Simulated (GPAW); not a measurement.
Consider AlN (wurtzite (GaN)1-x(AlN)x, x = 1, P6_3mc).

```xyz
16
Lattice="6.2240 0.0000 0.0000 0.0000 5.3901 0.0000 0.0000 0.0000 4.9820" Properties=species:S:1:pos:R:3 pbc="T T T"
Al    0.0000    5.3900    0.0049
N     0.0000    1.7959    0.5924
Al    0.0000    1.7968    2.4957
N     0.0000    0.0002    3.0839
Al    1.5560    2.6949    0.0049
N     1.5561    4.4909    0.5924
Al    1.5560    4.4918    2.4957
N     1.5561    2.6953    3.0840
Al    3.1120    5.3900    0.0049
N     3.1120    1.7959    0.5924
Al    3.1120    1.7967    2.4956
N     3.1120    0.0002    3.0840
Al    4.6680    2.6949    0.0049
N     4.6679    4.4909    0.5924
Al    4.6680    4.4918    2.4957
N     4.6679    2.6953    3.0840
```

Absorber: atom 2, with 3 Al at 1.89 Å and 1 Al at 1.90 Å (tetrahedral). Method: GPAW, revPBE, excited-electron core hole (neutral cell), 16-atom cell with 5.0 Å between holes, 4×4×5 k points, dipole transitions, Gaussian full width 0.9 eV up to 4 eV, rising linearly to 3.5 eV at 25 eV.

**Question.** Predict the near-edge structure at the N K edge.

Main maxima up to 23 eV above the zero (height): 2.4 eV (1.97), 5.1 eV (2.24), 7.4 eV (2.07), 11.2 eV (0.69) and 21.3 eV (1.19). A K edge sees empty p states on the absorber. The total-energy difference is 407.61 eV. One term is added: -7.82 eV, since the hole is spin-paired here and a spin-polarised one costs that much less in the free atom (computed apart). The photon energy is then 399.79 eV. The functional leaves an error of a few eV in such absolute values.

The N K spectrum (energy from the bottom of the conduction band, which holds the excited electron; intensity scaled to a mean of 1 over the first 20 eV; polarised curves are means over the symmetry-equivalent atoms):

```csv
E (eV),isotropic,ε ⊥ c,ε ∥ c
-2.0,0.00,0.00,0.00
-1.5,0.00,0.00,0.00
-1.0,0.00,0.00,0.00
-0.5,0.00,0.00,0.00
0.0,0.00,0.01,0.00
0.5,0.04,0.04,0.03
1.0,0.20,0.20,0.21
1.5,0.74,0.68,0.84
2.0,1.62,1.55,1.74
2.5,1.97,1.92,2.06
3.0,1.60,1.53,1.75
3.5,1.36,1.34,1.40
4.0,1.38,1.50,1.12
4.5,1.79,2.07,1.23
5.0,2.24,2.46,1.78
5.5,2.00,2.03,1.95
6.0,1.64,1.65,1.63
6.5,1.57,1.44,1.83
7.0,1.91,1.65,2.43
7.5,2.06,1.83,2.51
8.0,1.70,1.57,1.97
8.5,1.20,1.19,1.23
9.0,0.82,0.91,0.64
9.5,0.62,0.76,0.36
10.0,0.58,0.72,0.32
10.5,0.63,0.75,0.39
11.0,0.68,0.76,0.53
11.5,0.68,0.70,0.65
12.0,0.62,0.58,0.69
12.5,0.52,0.46,0.64
13.0,0.43,0.38,0.54
13.5,0.39,0.35,0.47
14.0,0.41,0.39,0.45
14.5,0.46,0.45,0.46
15.0,0.49,0.49,0.49
15.5,0.51,0.50,0.52
16.0,0.52,0.50,0.57
16.5,0.56,0.52,0.64
17.0,0.64,0.60,0.73
17.5,0.75,0.72,0.83
18.0,0.87,0.85,0.91
18.5,0.98,0.98,0.96
19.0,1.05,1.08,0.99
19.5,1.10,1.16,1.00
20.0,1.14,1.21,1.01
20.5,1.17,1.24,1.02
21.0,1.19,1.26,1.04
21.5,1.19,1.26,1.06
22.0,1.16,1.21,1.07
22.5,1.11,1.12,1.07
23.0,1.02,1.01,1.05
23.5,0.93,0.89,1.01
24.0,0.84,0.77,0.96
```

The holes are only 5.0 Å apart, so the shape is probably not converged with cell size; no larger cell was run here. The mesh is coarse (0.29 Å⁻¹ between points), so small maxima may be mesh ripples.

Wall times of the underlying runs (GPAW, revPBE, AlN, 16 atoms, cutoff 500 eV), all on 4 MPI ranks of Intel Xeon Platinum 8488C (Sapphire Rapids), shared host:

| run | k-mesh | spectrum's k-mesh | empty bands | core hole | wall time |
| --- | --- | --- | --- | --- | --- |
| SCF | 4×5×5 | – | – | – | 32 s |
| core-level spectrum | 3×3×3 | 4×4×5 | 87 | XCH | 72 s |

[Banner, clock and machine lines of the logs are left out without a mark of their own.]

[Logs are printed without paths, hosts, clocks, repeated set-up lines and the standing remarks that a program may print on its own settings, such as how far it seeks lower states.]

[Hosts, paths, dates, database ids (printed as entryN), source tags and the programs' standing remarks are cut or masked in the printed files.]

[Lists of maxima count a maximum above −3 eV only where it reaches 4 % of the highest in the window and stands out from its surroundings by 2 % of it (1.5 % where it reaches 55 %); shoulders and weaker maxima are passed over, and of the rest the first, up to two pre-edge ones and the few strongest are named.]
